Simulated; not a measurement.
**LiF (001) on BaMoO3(001): work function and capacitance**

How does LiF (001) on BaMoO3(001) act as a gate dielectric or work-function layer?

Main program and level: unnamed code; plane-wave DFT, PBE, built-in PAW.

Most raw output is cut from this account.

**1. Starting point**

The cell holds 15 atoms: 3 Ba, 9 O and 3 Mo. Its edges and angles: a = 4.030 Å, b = 4.030 Å, c = 28.120 Å, α = 90.0°, β = 90.0°, γ = 90.0°. Vacuum lies along c.

**2. The bare metal**

The metal alone, strained to the film's lattice, gives the work function from which the change is counted. The dipole correction removes the false field that a one-sided slab makes across the periodic vacuum, so each face gets a flat vacuum level of its own.

Input file input.yaml:

```yaml
crystal:
  lattice:
    - [4.0300000026, 0.0, 0.0]
    - [0.0, 4.0300000026, 0.0]
    - [0.0, 0.0, 28.1200446525]
  atoms:
    - { symbol: Ba, position: [0.0, 0.0, 0.3200563908] }
    - { symbol: O, position: [0.5, 0.5, 0.3200563908] }
    - { symbol: Mo, position: [0.5, 0.5, 0.3920338345] }
    - { symbol: O, position: [0.0, 0.5, 0.3920338345] }
    - { symbol: O, position: [0.5, 0.0, 0.3920338345] }
    - { symbol: Ba, position: [0.0, 0.0, 0.4640112782] }
    - { symbol: O, position: [0.5, 0.5, 0.4640112782] }
    - { symbol: Mo, position: [0.5, 0.5, 0.5359887218] }
    - { symbol: O, position: [0.0, 0.5, 0.5359887218] }
    - { symbol: O, position: [0.5, 0.0, 0.5359887218] }
    - { symbol: Ba, position: [0.0, 0.0, 0.6079661655] }
    - { symbol: O, position: [0.5, 0.5, 0.6079661655] }
    - { symbol: Mo, position: [0.5, 0.5, 0.6799436092] }
    - { symbol: O, position: [0.0, 0.5, 0.6799436092] }
    - { symbol: O, position: [0.5, 0.0, 0.6799436092] }
kpoints:
  mp_grid: { grid: [8, 8, 1] }
hamiltonian:
  xc: pbe
scf:
  occupations: { method: fermi_dirac, width: 0.1 }
  convergence: { dr2_threshold: 1.0e-09 }
efield:
  axis: 3
  dipole_correction: true
  ramp_position: 0.97
  ramp_width: 0.06
relax:
  f_tol: 0.01
  max_steps: 90
  constraints: [{ sites: [0, 1, 2, 3, 4, 5, 6] }]
output:
  write_potential: true
  write_density: true
  volumetric_format: npy
```

Launch:

```sh
> dft run input.yaml --threads 4 --pin off --max-ram 8192MiB --backend cpu --events-out ev --progress --plain --runs-dir out
```

Elapsed: 2.8 min, on 4 threads of Intel Xeon at 2.50GHz (Skylake/Cascade Lake), shared host; peak memory 1.3 GiB.

This run has no spin polarisation, although Mo can carry a moment.

Step by step:

| step | energy less that of the first step (eV) | largest force component (eV/Å) |
| --- | --- | --- |
| 1 | 0.0000 | 2.2318 |
| 2 | -0.0644 | 0.7532 |
| 3 | -0.1241 | 0.1356 |
| 4 | -0.1248 | 0.0659 |
| 5 | -0.1249 | 0.0055 |

The run keeps the 8 symmetry operations that it works with, so distortions that break them were not tested.

The atoms that moved most (Å):

| atom | dx | dy | dz | length |
| --- | --- | --- | --- | --- |
| Ba11 | 0.000 | 0.000 | 0.084 | 0.084 |
| Mo13 | 0.000 | 0.000 | -0.074 | 0.074 |
| Mo8 | 0.000 | 0.000 | -0.023 | 0.023 |
| O14 | 0.000 | 0.000 | 0.017 | 0.017 |
| O15 | 0.000 | 0.000 | 0.017 | 0.017 |
| O12 | 0.000 | 0.000 | -0.009 | 0.009 |
| O10 | 0.000 | 0.000 | -0.008 | 0.008 |
| O9 | 0.000 | 0.000 | -0.008 | 0.008 |

Numbers from this step:

| Item | Value |
| --- | --- |
| energy at zero smearing | -37835.0496 eV |
| work function, upper face | 3.314 eV |
| work function, lower face | 1.697 eV |
| dipole along the normal | -0.1451 e·Å |
| step between the vacuum levels | 1.617 eV |

Running mean over 4.048 and then 2.015 Å of the planar mean; the ramp of the sawtooth is left out. The electron's electrostatic potential energy less the Fermi level by z:

z (Å), electron's electrostatic potential energy less the Fermi level (eV) and a bar from the least value:
```
      3.5       1.64 ##########################
      4.0       1.60 ##########################
      4.5       1.54 ##########################
      5.0       1.43 #########################
      5.5       1.21 #########################
      6.0       0.72 ########################
      6.5      -0.16 #####################
      7.0      -1.26 ###################
      7.5      -2.40 ################
      8.0      -3.58 #############
      8.5      -4.88 ##########
      9.0      -6.19 ######
      9.5      -7.39 ###
     10.0      -8.27 #
     10.5      -8.64 
     11.0      -8.72 
     11.5      -8.73 
     12.0      -8.74 
     12.5      -8.74 
     13.0      -8.72 
     13.5      -8.68 
     14.0      -8.60 
     14.5      -8.52 #
     15.0      -8.48 #
     15.5      -8.49 #
     16.0      -8.54 
     16.5      -8.58 
     17.0      -8.55 
     17.5      -8.39 #
     18.0      -7.95 ##
     18.5      -7.09 ####
     19.0      -5.89 #######
     19.5      -4.54 ##########
     20.0      -3.09 ##############
     20.5      -1.53 ##################
     21.0       0.04 ######################
     21.5       1.46 #########################
     22.0       2.57 ############################
     22.5       3.13 ##############################
     23.0       3.28 ##############################
     23.5       3.31 ##############################
     24.0       3.31 ##############################
     24.5       3.31 ##############################
     25.0       3.31 ##############################
```

The relaxation took 5 steps and lowered the energy by 0.12 eV; the largest force on the free atoms ends at 0.0055 eV/Å.

The work function of the upper face is 3.31 eV.

**3. Film on the metal, relaxed, 19 atoms, units 1**

System of this step: 1 unit of LiF (001) on BaMoO3(001). The cell holds 19 atoms: 3 Ba, 9 O, 3 Mo, 2 Li and 2 F. Cell: a = 4.030 Å, b = 4.030 Å, c = 30.336 Å, α = 90.0°, β = 90.0°, γ = 90.0°. Regions: metal, 15 atoms (3 Ba, 9 O and 3 Mo); film, 4 atoms (2 Li and 2 F). Vacuum lies along c.

The structure is relaxed first, because levels and dipoles at a surface follow the positions of the outer atoms.

input.yaml, the sections that differ from step 2:

```yaml
crystal:
  lattice:
    - [4.0300000026, 0.0, 0.0]
    - [0.0, 4.0300000026, 0.0]
    - [0.0, 0.0, 30.3355446525]
  atoms:
    - { symbol: Ba, position: [0.0, 0.0, 0.2966816684] }
    - { symbol: O, position: [0.5, 0.5, 0.2966816684] }
    - { symbol: Mo, position: [0.5, 0.5, 0.3634023736] }
    - { symbol: O, position: [0.0, 0.5, 0.3634023736] }
    - { symbol: O, position: [0.5, 0.0, 0.3634023736] }
    - { symbol: Ba, position: [0.0, 0.0, 0.4301230787] }
    - { symbol: O, position: [0.5, 0.5, 0.4301230787] }
    - { symbol: Mo, position: [0.5, 0.5, 0.4968437839] }
    - { symbol: O, position: [0.0, 0.5, 0.4968437839] }
    - { symbol: O, position: [0.5, 0.0, 0.4968437839] }
    - { symbol: Ba, position: [0.0, 0.0, 0.563564489] }
    - { symbol: O, position: [0.5, 0.5, 0.563564489] }
    - { symbol: Mo, position: [0.5, 0.5, 0.6302851942] }
    - { symbol: O, position: [0.0, 0.5, 0.6302851942] }
    - { symbol: O, position: [0.5, 0.0, 0.6302851942] }
    - { symbol: Li, position: [0.5, 0.0, 0.7033183316] }
    - { symbol: Li, position: [0.0, 0.5, 0.7033183316] }
    - { symbol: F, position: [0.5, 0.5, 0.7033183316] }
    - { symbol: F, position: [0.0, 0.0, 0.7033183316] }
# kpoints, hamiltonian, scf, efield, relax, output: as in step 2
```

Wall time 4.3 min (4 threads); peak memory 1.5 GiB.

The steps of the relaxation:

| step | energy less that of the first step (eV) | largest force component (eV/Å) |
| --- | --- | --- |
| 1 | 0.0000 | 1.7604 |
| 2 | -0.1891 | 0.6097 |
| 3 | -0.2463 | 0.3507 |
| 4 | -0.2596 | 0.1183 |
| 5 | -0.2614 | 0.0166 |
| 6 | -0.2614 | 0.0041 |

The run keeps the 8 symmetry operations that it works with, so distortions that break them were not tested.

The atoms that moved most (Å):

| atom | dx | dy | dz | length |
| --- | --- | --- | --- | --- |
| F19 | 0.000 | 0.000 | 0.373 | 0.373 |
| F18 | 0.000 | 0.000 | -0.082 | 0.082 |
| Ba11 | 0.000 | 0.000 | 0.077 | 0.077 |
| Mo13 | 0.000 | 0.000 | -0.054 | 0.054 |
| O15 | 0.000 | 0.000 | 0.026 | 0.026 |
| O14 | 0.000 | 0.000 | 0.026 | 0.026 |
| O12 | 0.000 | 0.000 | -0.017 | 0.017 |
| Mo8 | 0.000 | 0.000 | -0.013 | 0.013 |

Numbers from this step:

```yaml
energy_at_zero_smearing: -39867.6435 eV
work_function_upper_face: 3.269 eV
work_function_lower_face: 1.686 eV
dipole_along_the_normal: -0.1420 e·Å
step_between_the_vacuum_levels: 1.583 eV
```

Running mean over 4.048 and then 2.015 Å of the planar mean; the ramp of the sawtooth is left out. Electron's electrostatic potential energy less the Fermi level against z:

z (Å), electron's electrostatic potential energy less the Fermi level (eV) and a bar from the least value:
```
        4       1.59 ##########################
        5       1.42 #########################
        6       0.71 ########################
        7      -1.26 ###################
        8      -3.58 #############
        9      -6.18 ######
       10      -8.26 #
       11      -8.70 
       12      -8.71 
       13      -8.68 
       14      -8.58 
       15      -8.48 #
       16      -8.53 
       17      -8.55 
       18      -8.11 #
       19      -7.18 ####
       20      -6.12 ######
       21      -3.80 ############
       22      -1.18 ###################
       23       0.60 #######################
       24       2.35 ############################
       25       3.20 ##############################
       26       3.27 ##############################
       27       3.26 ##############################
```

The relaxation took 6 steps and lowered the energy by 0.26 eV; the largest force on the free atoms ends at 0.0041 eV/Å.

The work function is now 3.27 eV, -0.05 eV from the bare metal.

**4. Single point, 19 atoms, units 1, field 0.1 V/Å**

A sawtooth potential applies the field, turning back in the middle of the vacuum. With the dipole correction the typed value is the field outside the slab. The induced dipole is small, so the SCF threshold is tight.

Input file input.yaml:

```yaml
crystal:
  lattice:
    - [4.0300000026, 0.0, 0.0]
    - [0.0, 4.0300000026, 0.0]
    - [0.0, 0.0, 30.3355446525]
  atoms:
    - { symbol: Ba, position: [0.0, 0.0, 0.2966816684] }
    - { symbol: O, position: [0.5, 0.5, 0.2966816684] }
    - { symbol: Mo, position: [0.5, 0.5, 0.3634023736] }
    - { symbol: O, position: [0.0, 0.5, 0.3634023736] }
    - { symbol: O, position: [0.5, 0.0, 0.3634023736] }
    - { symbol: Ba, position: [0.0, 0.0, 0.4301230787] }
    - { symbol: O, position: [0.5, 0.5, 0.4301230787] }
    - { symbol: Mo, position: [0.5, 0.5, 0.4964156656] }
    - { symbol: O, position: [0.0, 0.5, 0.496632528] }
    - { symbol: O, position: [0.5, 0.0, 0.496632528] }
    - { symbol: Ba, position: [0.0, 0.0, 0.5660920527] }
    - { symbol: O, position: [0.5, 0.5, 0.562989958] }
    - { symbol: Mo, position: [0.5, 0.5, 0.6285184547] }
    - { symbol: O, position: [0.0, 0.5, 0.6311380135] }
    - { symbol: O, position: [0.5, 0.0, 0.6311380135] }
    - { symbol: Li, position: [0.5, 0.0, 0.7037117444] }
    - { symbol: Li, position: [0.0, 0.5, 0.7037117444] }
    - { symbol: F, position: [0.5, 0.5, 0.7006307876] }
    - { symbol: F, position: [0.0, 0.0, 0.7156261599] }
kpoints:
  mp_grid: { grid: [8, 8, 1] }
hamiltonian:
  xc: pbe
scf:
  occupations: { method: fermi_dirac, width: 0.1 }
  convergence: { dr2_threshold: 1.0e-10 }
efield:
  axis: 3
  dipole_correction: true
  ramp_position: 0.97
  ramp_width: 0.06
  amplitude: 0.1
output:
  write_potential: true
  write_density: true
  volumetric_format: npy
```

It took 2 min on 4 threads; peak memory 1.7 GiB; 7 min of CPU time.

Numbers from this step:

```
energy at zero smearing : -39867.6350 eV
dipole along the normal : 0.01648 e·Å
```

The dipole is 0.0165 e·Å.

**5. Atoms held, 19 atoms, units 1, field -0.1 V/Å**

Changes to input.yaml since step 4:

```diff
@@ -37,3 +37,3 @@
   ramp_width: 0.06
-  amplitude: 0.1
+  amplitude: -0.1
 output:
```

Wall time 2.2 min (4 threads); peak memory 1.7 GiB; 7.6 min of CPU time.

This step gave:

```
energy at zero smearing : -39867.6650 eV
dipole along the normal : -0.2981 e·Å
```

The dipole is -0.298 e·Å.

**6. Film on the metal, relaxed, 23 atoms, units 2**

System of this step: 2 units of LiF (001) on BaMoO3(001). The cell holds 23 atoms: 3 Ba, 9 O, 3 Mo, 4 Li and 4 F. Cell: a = 4.030 Å, b = 4.030 Å, c = 32.351 Å, α = 90.0°, β = 90.0°, γ = 90.0°. Regions: metal, 15 atoms (3 Ba, 9 O and 3 Mo); film, 8 atoms (4 Li and 4 F). Vacuum lies along c.

The next thickness, treated alike, to see whether the work function has settled and what the added layers screen.

Input file input.yaml:

```yaml
crystal:
  lattice:
    - [4.0300000026, 0.0, 0.0]
    - [0.0, 4.0300000026, 0.0]
    - [0.0, 0.0, 32.3505446525]
  atoms:
    - { symbol: Ba, position: [0.0, 0.0, 0.2782024259] }
    - { symbol: O, position: [0.5, 0.5, 0.2782024259] }
    - { symbol: Mo, position: [0.5, 0.5, 0.3407673363] }
    - { symbol: O, position: [0.0, 0.5, 0.3407673363] }
    - { symbol: O, position: [0.5, 0.0, 0.3407673363] }
    - { symbol: Ba, position: [0.0, 0.0, 0.4033322468] }
    - { symbol: O, position: [0.5, 0.5, 0.4033322468] }
    - { symbol: Mo, position: [0.5, 0.5, 0.4658971573] }
    - { symbol: O, position: [0.0, 0.5, 0.4658971573] }
    - { symbol: O, position: [0.5, 0.0, 0.4658971573] }
    - { symbol: Ba, position: [0.0, 0.0, 0.5284620678] }
    - { symbol: O, position: [0.5, 0.5, 0.5284620678] }
    - { symbol: Mo, position: [0.5, 0.5, 0.5910269783] }
    - { symbol: O, position: [0.0, 0.5, 0.5910269783] }
    - { symbol: O, position: [0.5, 0.0, 0.5910269783] }
    - { symbol: Li, position: [0.5, 0.0, 0.6595111421] }
    - { symbol: Li, position: [0.0, 0.5, 0.6595111421] }
    - { symbol: F, position: [0.5, 0.5, 0.6595111421] }
    - { symbol: F, position: [0.0, 0.0, 0.6595111421] }
    - { symbol: Li, position: [0.5, 0.5, 0.7217975741] }
    - { symbol: Li, position: [0.0, 0.0, 0.7217975741] }
    - { symbol: F, position: [0.5, 0.0, 0.7217975741] }
    - { symbol: F, position: [0.0, 0.5, 0.7217975741] }
kpoints:
  mp_grid: { grid: [8, 8, 1] }
hamiltonian:
  xc: pbe
scf:
  occupations: { method: fermi_dirac, width: 0.1 }
  convergence: { dr2_threshold: 1.0e-09 }
efield:
  axis: 3
  dipole_correction: true
  ramp_position: 0.97
  ramp_width: 0.06
relax:
  f_tol: 0.01
  max_steps: 90
  constraints: [{ sites: [0, 1, 2, 3, 4, 5, 6] }]
output:
  dos: { projected: true, e_range: [-8, 6] }
  bader: true
  write_potential: true
  write_density: true
  volumetric_format: npy
  elf: true
```

The job ended after 8.7 min (4 threads; peak memory 2 GiB).

Step by step:

| step | energy less that of the first step (eV) | largest force component (eV/Å) |
| --- | --- | --- |
| 1 | 0.0000 | 1.8174 |
| 2 | -0.0878 | 0.6875 |
| 3 | -0.1522 | 0.1992 |
| 4 | -0.1699 | 0.1466 |
| 5 | -0.1760 | 0.0761 |
| 6 | -0.1779 | 0.0276 |
| 7 | -0.1781 | 0.0211 |
| 8 | -0.1782 | 0.0100 |
| 9 | -0.1782 | 0.0026 |

The run keeps the 8 symmetry operations that it works with, so distortions that break them were not tested.

The atoms that moved most (Å):

| atom | dx | dy | dz | length |
| --- | --- | --- | --- | --- |
| F19 | 0.000 | 0.000 | 0.201 | 0.201 |
| Li20 | 0.000 | 0.000 | 0.187 | 0.187 |
| F22 | 0.000 | 0.000 | 0.176 | 0.176 |
| F23 | 0.000 | 0.000 | 0.176 | 0.176 |
| Ba11 | 0.000 | 0.000 | 0.078 | 0.078 |
| Li21 | 0.000 | 0.000 | 0.074 | 0.074 |
| Mo13 | 0.000 | 0.000 | -0.057 | 0.057 |
| F18 | 0.000 | 0.000 | -0.047 | 0.047 |

Numbers from this step:

| Property | Result |
| --- | --- |
| energy at zero smearing | -41899.8764 eV |
| work function, upper face | 2.750 eV |
| work function, lower face | 1.689 eV |
| dipole along the normal | -0.09525 e·Å |
| step between the vacuum levels | 1.062 eV |

The density of states has structure finer than the step of the table below, so its rows give means over 0.25 eV, whole bins alone (the curve runs from -8 to 2 eV). Peaks (eV: height): -7.960: 32.9, -6.000: 32.4, -5.400: 27.1, -5.120: 29.4, -4.950: 30.3, -4.840: 32.8, -4.070: 28.9.

The density of states by energy, zero at the Fermi level; means over each step:

| energy (eV) | density of states (states/eV a cell) |
| --- | --- |
| -7.75 | 8.20 |
| -7.50 | 17.2 |
| -7.25 | 12.4 |
| -7.00 | 7.61 |
| -6.75 | 8.51 |
| -6.50 | 15.1 |
| -6.25 | 18.6 |
| -6.00 | 25.8 |
| -5.75 | 23.6 |
| -5.50 | 21.3 |
| -5.25 | 20.7 |
| -5.00 | 25.0 |
| -4.75 | 13.0 |
| -4.50 | 7.27 |
| -4.25 | 18.5 |
| -4.00 | 19.1 |
| -3.75 | 15.1 |
| -3.50 | 10.8 |
| -3.25 | 9.79 |
| -3.00 | 2.43 |
| -2.75 | 0.461 |
| -2.50 | 0 |
| -2.25 | 0 |
| -2.00 | 0 |
| -1.75 | 0.110 |
| -1.50 | 0.928 |
| -1.25 | 3.64 |
| -1.00 | 2.73 |
| -0.75 | 2.49 |
| -0.50 | 4.41 |
| -0.25 | 6.15 |
| 0.00 | 5.59 |
| 0.25 | 8.77 |
| 0.50 | 12.7 |
| 0.75 | 11.7 |
| 1.00 | 8.65 |
| 1.25 | 6.53 |
| 1.50 | 3.18 |
| 1.75 | 4.18 |

Projected DOS per atom over height of the atomic layer and energy from the Fermi level. Layers: BaO MoO2 BaO MoO2 BaO MoO2 Li2F2 Li2F2 from below.

Values in states/eV, 22 rows by 8 columns, each cell a mean:
```
0.23 0.12 0.03 0.17 0.03 0.26 0.01 0.01
0.22 0.31 0.09 0.45 0.10 0.49 0.00 0.00
0.29 0.88 0.16 0.79 0.14 1.04 0.01 0.00
0.31 1.05 0.24 1.12 0.21 0.77 0.01 0.00
0.16 0.57 0.04 0.41 0.08 0.61 0.01 0.00
0.10 0.49 0.03 0.38 0.08 0.47 0.01 0.00
0.03 0.20 0.01 0.36 0.00 0.30 0.00 0.00
0.03 0.15 0.01 0.29 0.00 0.20 0.00 0.00
0.00 0.01 0.00 0.01 0.00 0.00 0.00 0.00
0.00 0.00 0.00 0.00 0.00 0.00 0.00 0.00
0.07 0.01 0.00 0.00 0.00 0.16 0.00 0.00
1.61 0.43 0.17 0.23 0.05 0.41 0.00 0.00
1.30 0.68 0.55 1.01 0.77 1.14 0.03 0.00
1.44 0.91 1.40 1.36 0.83 1.32 0.09 0.01
0.28 0.78 0.31 0.71 0.19 0.55 0.13 0.24
0.36 0.85 0.24 0.57 0.37 1.17 1.18 2.14
0.24 0.93 0.44 0.88 0.75 1.14 1.01 1.40
0.24 1.62 1.11 1.45 1.31 0.71 0.82 1.18
0.16 0.89 0.48 0.74 0.59 0.71 0.46 1.17
0.05 0.75 0.39 0.67 0.21 0.36 0.19 0.19
0.06 0.30 0.67 0.66 0.36 0.75 1.39 0.09
0.01 0.91 0.14 0.76 0.37 0.61 1.17 0.08
```
Columns: height of the atomic layer (Å) from 9 to 23.5 (not evenly spaced); rows upwards: energy from the Fermi level (eV) from -7.95 to 1.95.

Valence density in the ca plane at fractional y = 0.500, with atoms of O and Mo and Li and F within 0.2 Å of it. It is the smooth field of the valence electrons, not physical close to the nuclei.

Ten even steps from '0' (0 e/Å³) to '9' (11 e/Å³), each cell a mean:
```
00003420000000024310003200026510000000000000
00001100000000001100000000001100000000000000
00000000000000000000000000000000000000000000
10002210001100022200001100000000000000000000
41014541014410145410037400003200000000000000
51025541025520155410049510015300000000000000
21013431012210134310014200001000000000000000
00001100000000011000000000000000000000000000
00000000000000000000000000000000000000000000
00001310000000013200001000013200000000000000
00013630000000036410005400039710000000000000
```
Columns run along c (16.0 Å, from fractional 0.41 to 0.91 of the cell), rows up along a (4.0 Å). Atoms in or near the plane, at fractional coordinates: Mo at (0.47, 0.50), O at (0.47, 0.00), O at (0.53, 0.50), Mo at (0.59, 0.50), O at (0.59, 0.00), Li at (0.66, 0.00), F at (0.66, 0.50), Li at (0.73, 0.50), F at (0.73, 0.00).

ELF in the ca plane at fractional y = 0.500, with atoms of O and Mo and Li and F within 0.2 Å of it. It is the smooth field of the valence electrons, not physical close to the nuclei.

Ten even steps from '0' (0.04 × 1e-1) to '9' (9.87 × 1e-1), each cell a mean:
```
00168678510001586685100004776872069503777874
10036775200100357763000002577641001002678753
53112221114541122221145421222210133200233321
87324554147874145541478742455511577730001000
67536666267675266662576762666622777761078600
47536556267475265562574662655622766761199810
77426665258775266662487752576621677750035200
75212332136763123321267631233310366520011110
31123443111211134431012111344420011001466642
00157777400001477774100003777762035203787863
00267458510001685586200015764773089704765774
```
Columns run along c (16.0 Å, from fractional 0.28 to 0.78 of the cell), rows up along a (4.0 Å). Atoms in or near the plane, at fractional coordinates: Mo at (0.34, 0.50), O at (0.34, 0.00), O at (0.40, 0.50), Mo at (0.47, 0.50), O at (0.47, 0.00), O at (0.53, 0.50), Mo at (0.59, 0.50), O at (0.59, 0.00), Li at (0.66, 0.00), F at (0.66, 0.50), Li at (0.73, 0.50), F at (0.73, 0.00).

Electrostatic potential energy in the ca plane at fractional y = 0.500, with atoms of O and Mo and Li and F within 0.2 Å of it. With pseudopotentials it is smooth inside the atoms' cores, unlike the true potential.

Ten even steps from '0' (-58 eV) to '9' (8 eV), each cell a mean:
```
99999999999999999999999732599999997325999999
99999999999999999999999976899999999768999999
99999999999999999999999877899999998777999999
99999999999999999987898522479867985213798779
99999999999999999942487200058523772000585236
99999999999999999841376100057412671000474126
99999999999999999964687300268645874001687458
99999999999999999999998754689999997546899999
99999999999999999999999987899999999878999999
99999999999999999999999844799999998546999999
99999999999999999999999621499999996214999999
```
Columns run along c (16.0 Å, from fractional 0.06 to 0.56 of the cell; values clipped at the 3rd and 97th percentile), rows up along a (4.0 Å). Atoms in or near the plane, at fractional coordinates: O at (0.28, 0.50), Mo at (0.34, 0.50), O at (0.34, 0.00), O at (0.40, 0.50), Mo at (0.47, 0.50), O at (0.47, 0.00), O at (0.53, 0.50).

The relaxation took 9 steps and lowered the energy by 0.18 eV; the largest force on the free atoms ends at 0.0026 eV/Å.

The work function is now 2.75 eV, -0.56 eV from the bare metal.

(Continued in part 2 of 2.)

[Logs are printed without paths, hosts, clocks, repeated set-up lines and the standing remarks that a program may print on its own settings, such as how far it seeks lower states.]

[Hosts, paths, dates, database ids (printed as entryN), source tags and the programs' standing remarks are cut or masked in the printed files.]

[Maps of the electrostatic potential energy from the program leave out the sawtooth potential of an applied field or a dipole correction, so their vacuum need not be flat; planar profiles and work functions include it.]
